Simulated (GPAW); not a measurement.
# 1T-SbTeI monolayer: work function by functional and basis

How far do functional and basis move the work function of 1T-SbTeI monolayer? Where a layer proves gapped, the work function hangs on where the smearing puts the Fermi level, and the band edges take its place.

Calculated with GPAW 26.7.0; GPAW, PAW setups; layer in a repeated cell with vacuum, relaxation of atoms and in-plane cell, in the first sound run; inputs show where later runs differ.

## Step 1: The starting structure

The cell holds 3 atoms: 1 I, 1 Sb and 1 Te. Its edges and angles: a = 4.277 Å, b = 4.277 Å, c = 17.127 Å, α = 90.0°, β = 90.0°, γ = 120.0°. Vacuum lies along c.

## Step 2: Relaxing the atoms

The atoms are relaxed first, since the surface dipole, and with it the work function, follows the positions of the outer layers.

run.py

```python
import json
import numpy as np
from ase import Atoms
from ase.filters import FrechetCellFilter
from ase.optimize import BFGS
from gpaw import GPAW, PW

slab = Atoms(
    ['I', 'Sb', 'Te'],
    positions=[
        [2.13863, 1.23474, 7.00000],
        [0.00000, 0.00000, 8.63211],
        [-0.00000, 2.46947, 10.12743]],
    cell=[[4.27725, 0.0, 0.0], [-2.13862, 3.70421, 0.0], [0.0, 0.0, 17.1274]],
    pbc=[True, True, True])

slab.calc = GPAW(mode=PW(600), xc='PBE', kpts={'size': (9, 9, 1), 'gamma': True},
                 occupations={'name': 'fermi-dirac', 'width': 0.05}, nbands='160%',
                 convergence={'density': 1e-05}, maxiter=200,
                 symmetry={'tolerance': 1e-3}, txt='slab.txt')
result = {}
# The in-plane cell is free; stress needs a cell that repeats along all three vectors
path = []
opt = BFGS(FrechetCellFilter(slab, mask=[1, 1, 0, 0, 0, 1]), maxstep=0.2)
opt.attach(lambda: path.append((slab.get_potential_energy(), slab.positions.tolist(), slab.get_forces().tolist())))
result['relaxed'] = bool(opt.run(fmax=0.02, steps=45))
result['path'] = path
result['cell'] = slab.cell.tolist()
print('in-plane lattice', slab.cell.cellpar().round(4)[[0, 1, 5]])
energy = slab.get_potential_energy()
fermi = slab.calc.get_fermi_level()
v = slab.calc.get_electrostatic_potential().mean((0, 1)) - fermi
n = slab.calc.get_pseudo_density().mean((0, 1))
L = slab.cell[2, 2]
z = np.arange(len(v)) * L / len(v)
low, high = slab.positions[:, 2].min(), slab.positions[:, 2].max()
below, above = np.interp([low - 4.8, high + 4.8], z, v)
slopes = [np.interp(x, z, np.gradient(v, z)) for x in (low - 4.8, high + 4.8)]
eps = np.array([[slab.calc.get_eigenvalues(k, s) for k in range(len(slab.calc.get_ibz_k_points()))]
                for s in range(slab.calc.get_number_of_spins())]) - fermi
top, bottom = eps[eps < 0].max(), eps[eps > 0].min()
dipole = slab.get_dipole_moment()[2]
print(f'energy {energy:.4f} eV, Fermi level {fermi:.4f} eV, dipole {dipole:.5f} e A')
print(f'potential 4.8 A off the faces, from the Fermi level: lower {below:.4f} eV, upper {above:.4f} eV')
print(f'slope of the potential there: lower {slopes[0]:.5f}, upper {slopes[1]:.5f} eV/A')
print(f'nearest levels on the mesh: {top:.4f} and {bottom:.4f} eV')
print('magnetic moment', round(slab.get_magnetic_moment(), 3))
result.update(energy=energy, fermi=fermi, dipole=dipole, below=below, above=above, slopes=slopes, edges=[top, bottom],
              z=z.tolist(), v=v.tolist(), n=n.tolist(), positions=slab.positions.tolist(),
              forces=slab.get_forces(apply_constraint=False).tolist(), moments=slab.get_magnetic_moments().tolist())
json.dump(result, open('result.json', 'w'))
```

Run with:

```console
> OMP_NUM_THREADS=1 OPENBLAS_NUM_THREADS=1 python run.py
```

The program printed:

```text
Step          Energy          fmax
BFGS:    0       -9.286303        2.105761
BFGS:    1       -9.443208        1.749836
BFGS:    2       -9.772318        0.556583
BFGS:    3       -9.791253        0.322230
BFGS:    4       -9.797517        0.304866
BFGS:    5       -9.806777        0.349970
BFGS:    6       -9.821060        0.325201
BFGS:    7       -9.833376        0.292366
BFGS:    8       -9.841036        0.320112
BFGS:    9       -9.844912        0.235458
BFGS:   10       -9.846930        0.137140
BFGS:   11       -9.848185        0.049386
BFGS:   12       -9.848474        0.011294
in-plane lattice [  4.3157   4.3157 119.9999]
energy -9.8485 eV, Fermi level -1.0085 eV, dipole 0.06217 e A
potential 4.8 A off the faces, from the Fermi level: lower 4.9008 eV, upper 4.7448 eV
slope of the potential there: lower 0.04072, upper 0.04100 eV/A
nearest levels on the mesh: -0.6398 and 0.5371 eV
magnetic moment 0.0
```

Run time: 7.4 min. Hardware: 1 thread of Intel Xeon at 2.60GHz (Ice Lake), shared host; peak memory 0.42 GiB.

This step gave:

```yaml
dipole_along_the_normal: 0.06217 e·Å
levels_nearest_the_fermi_level_on_the_mesh: -0.6398, 0.5371 eV from the Fermi level
```

Electrostatic potential energy of an electron (without an applied field's), less the Fermi level, planar mean against z:

z (Å), electrostatic potential energy of an electron (without an applied field's), less the Fermi level, planar mean (eV) and a bar from the least value:
```
      0.0        4.8 ##############################
      0.5        4.8 ##############################
      1.0        4.9 ##############################
      1.5        4.9 ##############################
      2.0        4.9 ##############################
      2.5        4.9 ##############################
      3.0        4.9 ##############################
      3.5        5.0 ##############################
      4.0        5.0 ##############################
      4.5        4.9 ##############################
      5.0        4.7 #############################
      5.5        3.5 ###########################
      6.0       -1.1 ###################
      6.5      -11.3 ##
      7.0       -8.8 ######
      7.5       -1.1 ###################
      8.0       -2.4 #################
      8.5      -10.7 ###
      9.0       -9.8 ####
      9.5       -4.1 ##############
     10.0       -8.7 ######
     10.5      -12.2 
     11.0       -2.6 #################
     11.5        2.6 ##########################
     12.0        4.1 #############################
     12.5        4.5 #############################
     13.0        4.6 #############################
     13.5        4.7 #############################
     14.0        4.7 ##############################
     14.5        4.7 ##############################
     15.0        4.7 ##############################
     15.5        4.8 ##############################
     16.0        4.8 ##############################
     16.5        4.8 ##############################
     17.0        4.8 ##############################
```

The pseudo valence density, planar mean oscillates, so the rows of the table below give means over windows of 0.5 Å about each position, cut where the curve ends. Its maxima inside the range that stand out by 2 % of the span (Å: e/Å³): 6.12: 0.234, 7.17: 0.264, 8.74: 0.988, 10.84: 0.204. Its minima: 6.64: 0.116, 7.69: 0.196, 10.31: 0.0924.

Pseudo valence density, planar mean against z; means over each step:

z (Å), pseudo valence density, planar mean (e/Å³) and a bar:
```
      3.0      0.000 
      3.5      0.000 
      4.0      0.001 
      4.5      0.004 
      5.0      0.019 #
      5.5      0.075 ###
      6.0      0.197 ########
      6.5      0.167 #######
      7.0      0.211 #########
      7.5      0.224 #########
      8.0      0.258 ###########
      8.5      0.733 ##############################
      9.0      0.660 ###########################
      9.5      0.294 ############
     10.0      0.212 #########
     10.5      0.125 #####
     11.0      0.178 #######
     11.5      0.083 ###
     12.0      0.023 #
     12.5      0.006 
     13.0      0.001 
     13.5      0.000 
     14.0      0.000
```

The relaxation lowered the energy of the cell by 0.562 eV (energies extrapolated to zero smearing; the optimiser's log prints free energies). The largest force left on a free atom is 0.011 eV/Å.

## Step 3: The slab's potential

The work function is the vacuum plateau of the electrostatic potential less the Fermi level; a dipole layer lets the two faces have plateaus of their own.

This step: GPAW, PAW setups; slab in vacuum (GPAW 26.7.0).

The cell differs from the one that the last finished run ended in (c 17.127 → 17.705 Å).

run.py: that of step 2 with these lines changed.

```diff
@@ -3,4 +3,2 @@
 from ase import Atoms
-from ase.filters import FrechetCellFilter
-from ase.optimize import BFGS
 from gpaw import GPAW, PW
@@ -10,21 +8,14 @@
     positions=[
-        [2.13863, 1.23474, 7.00000],
-        [0.00000, 0.00000, 8.63211],
-        [-0.00000, 2.46947, 10.12743]],
-    cell=[[4.27725, 0.0, 0.0], [-2.13862, 3.70421, 0.0], [0.0, 0.0, 17.1274]],
-    pbc=[True, True, True])
+        [2.15786, 1.24584, 7.00000],
+        [-0.00000, 0.00000, 9.03259],
+        [-0.00000, 2.49168, 10.70519]],
+    cell=[[4.31572, -0.0, 0.0], [-2.15785, 3.73752, 0.0], [0.0, 0.0, 17.7052]],
+    pbc=[True, True, False])
 
-slab.calc = GPAW(mode=PW(600), xc='PBE', kpts={'size': (9, 9, 1), 'gamma': True},
+slab.calc = GPAW(mode=PW(400), xc='PBE', kpts={'size': (9, 9, 1), 'gamma': True},
                  occupations={'name': 'fermi-dirac', 'width': 0.05}, nbands='160%',
                  convergence={'density': 1e-05}, maxiter=200,
+                 poissonsolver={'dipolelayer': 'xy'},
                  symmetry={'tolerance': 1e-3}, txt='slab.txt')
 result = {}
-# The in-plane cell is free; stress needs a cell that repeats along all three vectors
-path = []
-opt = BFGS(FrechetCellFilter(slab, mask=[1, 1, 0, 0, 0, 1]), maxstep=0.2)
-opt.attach(lambda: path.append((slab.get_potential_energy(), slab.positions.tolist(), slab.get_forces().tolist())))
-result['relaxed'] = bool(opt.run(fmax=0.02, steps=45))
-result['path'] = path
-result['cell'] = slab.cell.tolist()
-print('in-plane lattice', slab.cell.cellpar().round(4)[[0, 1, 5]])
 energy = slab.get_potential_energy()
```

The program printed:

```text
energy -9.7102 eV, Fermi level -1.1343 eV, dipole 0.04030 e A
potential 4.8 A off the faces, from the Fermi level: lower 5.0522 eV, upper 4.5993 eV
slope of the potential there: lower -0.00014, upper 0.00026 eV/A
nearest levels on the mesh: -0.6406 and 0.5382 eV
magnetic moment 0.0
```

Elapsed: 17 s, on 1 thread; peak memory 0.22 GiB.

Numbers from this step:

| Property | Result |
| --- | --- |
| dipole along the normal | 0.04030 e·Å |
| levels nearest the Fermi level on the mesh | -0.6406, 0.5382 eV from the Fermi level |
| upper work function | 4.599 eV |
| lower work function | 5.052 eV |
| upper ionisation energy | 5.240 eV |

Table of electrostatic potential energy of an electron (without an applied field's), less the Fermi level, planar mean by z:

```tsv
z (Å)	electrostatic potential energy of an electron (without an applied field's), less the Fermi level, planar mean (eV)
0.0	4.83
0.5	5.05
1.0	5.05
1.5	5.05
2.0	5.05
2.5	5.05
3.0	5.05
3.5	5.05
4.0	5.05
4.5	5.02
5.0	4.92
5.5	4.47
6.0	2.55
6.5	-4.41
7.0	-12.8
7.5	-5.30
8.0	-0.540
8.5	-4.93
9.0	-12.4
9.5	-7.06
10.0	-4.50
10.5	-11.5
11.0	-9.23
11.5	-0.0872
12.0	3.37
12.5	4.29
13.0	4.52
13.5	4.58
14.0	4.59
14.5	4.60
15.0	4.60
15.5	4.60
16.0	4.60
16.5	4.60
17.0	4.60
17.5	4.69
```

Pseudo valence density, planar mean against z:

z (Å), pseudo valence density, planar mean (e/Å³) and a bar from the least value:
```
     0.00      0.000 
     0.42      0.000 
     0.84      0.000 
     1.48      0.000 
     1.90      0.000 
     2.32      0.000 
     2.74      0.000 
     3.37      0.000 
     3.79      0.000 
     4.22      0.001 
     4.64      0.002 
     5.27      0.014 
     5.69      0.048 #
     6.11      0.141 ####
     6.53      0.239 #######
     7.17      0.158 #####
     7.59      0.261 ########
     8.01      0.196 ######
     8.43      0.268 ########
     9.06      0.988 ##############################
     9.48      0.428 #############
     9.91      0.275 ########
    10.33      0.231 #######
    10.96      0.148 ####
    11.38      0.185 ######
    11.80      0.082 ##
    12.22      0.028 #
    12.86      0.005 
    13.28      0.001 
    13.70      0.000 
    14.12      0.000 
    14.75      0.000 
    15.18      0.000 
    15.60      0.000 
    16.02      0.000 
    16.65      0.000 
    17.07      0.000 
    17.49      0.000
```

The layer is gapped, so the Fermi level lies somewhere inside the gap, set by smearing and numerics, and these work functions are no property of the material; the band edges below the vacuum level are. The potential is flat to 2.6e-4 eV/Å where it is read, so the vacuum is wide enough.

## Step 4: Self-consistent run: xc = "RPBE"

The same geometry under RPBE, to see how far the functional moves the levels against the vacuum.

run.py: that of step 3 with these lines changed.

```diff
@@ -14,3 +14,3 @@
 
-slab.calc = GPAW(mode=PW(400), xc='PBE', kpts={'size': (9, 9, 1), 'gamma': True},
+slab.calc = GPAW(mode=PW(400), xc='RPBE', kpts={'size': (9, 9, 1), 'gamma': True},
                  occupations={'name': 'fermi-dirac', 'width': 0.05}, nbands='160%',
```

The program printed:

```text
energy -8.8613 eV, Fermi level -1.0156 eV, dipole 0.04104 e A
potential 4.8 A off the faces, from the Fermi level: lower 4.9429 eV, upper 4.4817 eV
slope of the potential there: lower -0.00015, upper 0.00029 eV/A
nearest levels on the mesh: -0.6652 and 0.5625 eV
magnetic moment 0.0
```

It took 16 s on 1 thread; peak memory 0.22 GiB.

This step gave:

```
dipole along the normal                    : 0.04104 e·Å
levels nearest the Fermi level on the mesh : -0.6652, 0.5625 eV from the Fermi level
upper work function                        : 4.482 eV
lower work function                        : 4.943 eV
upper ionisation energy                    : 5.147 eV
```

Table of electrostatic potential energy of an electron (without an applied field's), less the Fermi level, planar mean by z:

```tsv
z (Å)	electrostatic potential energy of an electron (without an applied field's), less the Fermi level, planar mean (eV)
0.0	4.71
0.5	4.94
1.0	4.94
1.5	4.94
2.0	4.94
2.5	4.94
3.0	4.94
3.5	4.94
4.0	4.94
4.5	4.91
5.0	4.81
5.5	4.36
6.0	2.44
6.5	-4.52
7.0	-12.9
7.5	-5.42
8.0	-0.670
8.5	-5.07
9.0	-12.5
9.5	-7.20
10.0	-4.64
10.5	-11.7
11.0	-9.35
11.5	-0.212
12.0	3.25
12.5	4.17
13.0	4.40
13.5	4.46
14.0	4.48
14.5	4.48
15.0	4.48
15.5	4.48
16.0	4.48
16.5	4.48
17.0	4.48
17.5	4.58
```

Pseudo valence density, planar mean against z:

```tsv
z (Å)	pseudo valence density, planar mean (e/Å³)
0.00	0
0.63	0
1.26	0
1.90	2.0e-6
2.32	4.0e-6
2.95	1.4e-5
3.58	1.0e-4
4.22	6.4e-4
4.85	0.00404
5.48	0.0261
6.11	0.141
6.53	0.239
7.17	0.158
7.80	0.225
8.43	0.267
9.06	0.989
9.70	0.298
10.33	0.231
10.96	0.148
11.38	0.185
12.01	0.0483
12.65	0.00862
13.28	0.00153
13.91	2.8e-4
14.54	4.8e-5
15.18	1.1e-5
15.60	4.3e-6
16.23	0
16.86	0
17.49	0
```

Force by atom:

```tsv
atom	x (eV/Å)	y (eV/Å)	z (eV/Å)	size
I1	0.000	0.000	-0.152	0.152
Sb2	0.000	0.000	-0.010	0.010
Te3	0.000	0.000	0.163	0.163
```

The highest filled level lies 0.665 eV under the Fermi level, so the ionisation energy from the upper face is 4.482 + 0.665 = 5.147 eV, against 5.240 eV in the base run.

## Step 5: Self-consistent run: xc = "revPBE"

The same geometry under revPBE, to see how far the functional moves the levels against the vacuum.

run.py: that of step 4 with these lines changed.

```diff
@@ -14,3 +14,3 @@
 
-slab.calc = GPAW(mode=PW(400), xc='RPBE', kpts={'size': (9, 9, 1), 'gamma': True},
+slab.calc = GPAW(mode=PW(400), xc='revPBE', kpts={'size': (9, 9, 1), 'gamma': True},
                  occupations={'name': 'fermi-dirac', 'width': 0.05}, nbands='160%',
```

The program printed:

```text
energy -8.9474 eV, Fermi level -1.0304 eV, dipole 0.04078 e A
potential 4.8 A off the faces, from the Fermi level: lower 4.9453 eV, upper 4.4871 eV
slope of the potential there: lower -0.00015, upper 0.00028 eV/A
nearest levels on the mesh: -0.6610 and 0.5579 eV
magnetic moment 0.0
```

It took 17 s on 1 thread; peak memory 0.22 GiB.

Numbers from this step:

```
dipole along the normal                    : 0.04078 e·Å
levels nearest the Fermi level on the mesh : -0.6610, 0.5579 eV from the Fermi level
upper work function                        : 4.487 eV
lower work function                        : 4.945 eV
upper ionisation energy                    : 5.148 eV
```

The electrostatic potential energy of an electron (without an applied field's), less the Fermi level, planar mean by z:

z (Å), electrostatic potential energy of an electron (without an applied field's), less the Fermi level, planar mean (eV) and a bar from the least value:
```
      0.0        4.7 ##############################
      0.5        4.9 ##############################
      1.0        4.9 ##############################
      1.5        4.9 ##############################
      2.0        4.9 ##############################
      2.5        4.9 ##############################
      3.0        4.9 ##############################
      3.5        4.9 ##############################
      4.0        4.9 ##############################
      4.5        4.9 ##############################
      5.0        4.8 ##############################
      5.5        4.4 #############################
      6.0        2.5 ##########################
      6.5       -4.5 ##############
      7.0      -12.9 
      7.5       -5.4 #############
      8.0       -0.6 #####################
      8.5       -5.0 #############
      9.0      -12.5 #
      9.5       -7.2 ##########
     10.0       -4.6 ##############
     10.5      -11.6 ##
     11.0       -9.3 ######
     11.5       -0.2 #####################
     12.0        3.3 ###########################
     12.5        4.2 #############################
     13.0        4.4 #############################
     13.5        4.5 #############################
     14.0        4.5 #############################
     14.5        4.5 #############################
     15.0        4.5 #############################
     15.5        4.5 #############################
     16.0        4.5 #############################
     16.5        4.5 #############################
     17.0        4.5 #############################
     17.5        4.6 #############################
```

The highest filled level lies 0.661 eV under the Fermi level, so the ionisation energy from the upper face is 4.487 + 0.661 = 5.148 eV, against 5.240 eV in the base run.

## Step 6: OptPBE vdW: xc = "optPBE-vdW"

The same geometry under optPBE-vdW, to see how far the functional moves the levels against the vacuum (the van der Waals functionals take revPBE setups).

run.py: that of step 5 with these lines changed.

```diff
@@ -14,3 +14,3 @@
 
-slab.calc = GPAW(mode=PW(400), xc='revPBE', kpts={'size': (9, 9, 1), 'gamma': True},
+slab.calc = GPAW(mode=PW(400), xc='optPBE-vdW', kpts={'size': (9, 9, 1), 'gamma': True},
                  occupations={'name': 'fermi-dirac', 'width': 0.05}, nbands='160%',
```

The program printed:

```text
energy -55.0865 eV, Fermi level -1.2575 eV, dipole 0.04055 e A
potential 4.8 A off the faces, from the Fermi level: lower 5.2455 eV, upper 4.7897 eV
slope of the potential there: lower -0.00018, upper 0.00036 eV/A
nearest levels on the mesh: -0.6596 and 0.5591 eV
magnetic moment 0.0
```

The job ended after 28 s (1 thread; peak memory 0.39 GiB).

This step gave:

```
dipole along the normal                    : 0.04055 e·Å
levels nearest the Fermi level on the mesh : -0.6596, 0.5591 eV from the Fermi level
upper work function                        : 4.790 eV
lower work function                        : 5.245 eV
upper ionisation energy                    : 5.449 eV
```

The highest filled level lies 0.660 eV under the Fermi level, so the ionisation energy from the upper face is 4.790 + 0.660 = 5.449 eV, against 5.240 eV in the base run.

## Step 7: Self-consistent run: xc = "vdW-DF2"

The same geometry under vdW-DF2, to see how far the functional moves the levels against the vacuum (the van der Waals functionals take revPBE setups).

run.py: that of step 6 with these lines changed.

```diff
@@ -14,3 +14,3 @@
 
-slab.calc = GPAW(mode=PW(400), xc='optPBE-vdW', kpts={'size': (9, 9, 1), 'gamma': True},
+slab.calc = GPAW(mode=PW(400), xc='vdW-DF2', kpts={'size': (9, 9, 1), 'gamma': True},
                  occupations={'name': 'fermi-dirac', 'width': 0.05}, nbands='160%',
```

The program printed:

```text
energy -319.0196 eV, Fermi level -1.3253 eV, dipole 0.04138 e A
potential 4.8 A off the faces, from the Fermi level: lower 5.3953 eV, upper 4.9302 eV
slope of the potential there: lower -0.00037, upper 0.00070 eV/A
nearest levels on the mesh: -0.6567 and 0.5584 eV
magnetic moment 0.0
```

Elapsed: 30 s, on 1 thread; peak memory 0.39 GiB.

This step gave:

```
dipole along the normal                    : 0.04138 e·Å
levels nearest the Fermi level on the mesh : -0.6567, 0.5584 eV from the Fermi level
upper work function                        : 4.930 eV
lower work function                        : 5.395 eV
upper ionisation energy                    : 5.587 eV
```

The highest filled level lies 0.657 eV under the Fermi level, so the ionisation energy from the upper face is 4.930 + 0.657 = 5.587 eV, against 5.240 eV in the base run.

[end of part 1 of 2]

[Logs are printed without paths, hosts, clocks, repeated set-up lines and the standing remarks that a program may print on its own settings, such as how far it seeks lower states.]

[Hosts, paths, dates, database ids (printed as entryN), source tags and the programs' standing remarks are cut or masked in the printed files.]
